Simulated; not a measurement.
# Zn/BeO/Ru: predicting the conductance of a thicker barrier

Set-up. Plane waves with PAW datasets, PBE. Interfaces are relaxed in a short slab (with D3(BJ) where the barrier is layered), set between ideal electrode layers that go on as semi-infinite leads, and the zero-bias conductance G at 300 K comes from T(E) on a typed mesh. The error is the largest of the program's estimates from energy step, mesh, the leads' potential steps and neutrality; its separate bound for narrow resonances between the energies solved isn't counted and can be far larger. The lower electrode is Zn (hcp 0001), the upper Ru (hcp 0001) and the barrier BeO (wurtzite 0001), on a net of side 2.685 Å; d is the distance between the electrodes' last planes.

The runs shown:

| planes in the barrier | d (Å) | G (S/m²) | error (%) | lead step (meV) |
| --- | --- | --- | --- | --- |
| 4 | 7.51 | 2.31e13 | 34 | 31 |
| 8 | 11.94 | 2.90e11 | 33 | 31 |

Q: A further run has 12 planes, d = 16.37 Å. Fit G ∝ exp(−βd) to the rows shown and predict its conductance.

A: Through two points, β = ln(2.31e13 / 2.90e11) / (11.94 − 7.51) = 4.38 / 4.43 = 0.988 Å⁻¹. From the last point shown, G = 2.90e11 × exp(−0.988 × 4.43) = 3.64e9 S/m².

What the calculation gave: The run gave 5.82e9 S/m², with an error estimate of 38 % and a lead step of 31 meV. The prediction is 0.627 times that, too low by 37 %. That lies within the runs' own error estimates, carried through the fit.

**Limits.** The interfaces are ideal, one cell wide, strained to a common net and relaxed from one registry with their symmetry kept. PBE's gaps are too small, so true decay constants are likely larger where the Fermi level lies deep in a gap. No spin-orbit coupling, phonons, disorder or image charges enter. The rows shown are chosen by tests on error estimates (under 100 to 120 %), lead steps (under 150 meV, though the program warns over 25), intact interfaces and, for fits, a steady trend in the rows shown; the data set holds 414 series of this kind, and not all pass.

Wall times in the study that this comes from, which may hold more runs than are used here (PBE, cutoff 420 eV), all on 4 threads of Arm Neoverse V2, shared host:

| run | formula | atoms | k-mesh | wall time |
| --- | --- | --- | --- | --- |
| cell relaxation | Zn | 2 | 18×18×6 | 3.5 s |
| cell relaxation | Ru | 2 | 18×18×7 | 3.1 s |
| relaxation of atoms | BeZnRuO | 16 | 12×12×1 | 70 s |
| SCF and transmission | Be2Zn11Ru11O2 | 26 | 12×12×1 | 2.6 min |
| SCF and transmission | Be4Zn11Ru11O4 | 30 | 12×12×1 | 3.7 min |
| SCF and transmission | Be6Zn11Ru11O6 | 34 | 12×12×1 | 3.4 min |
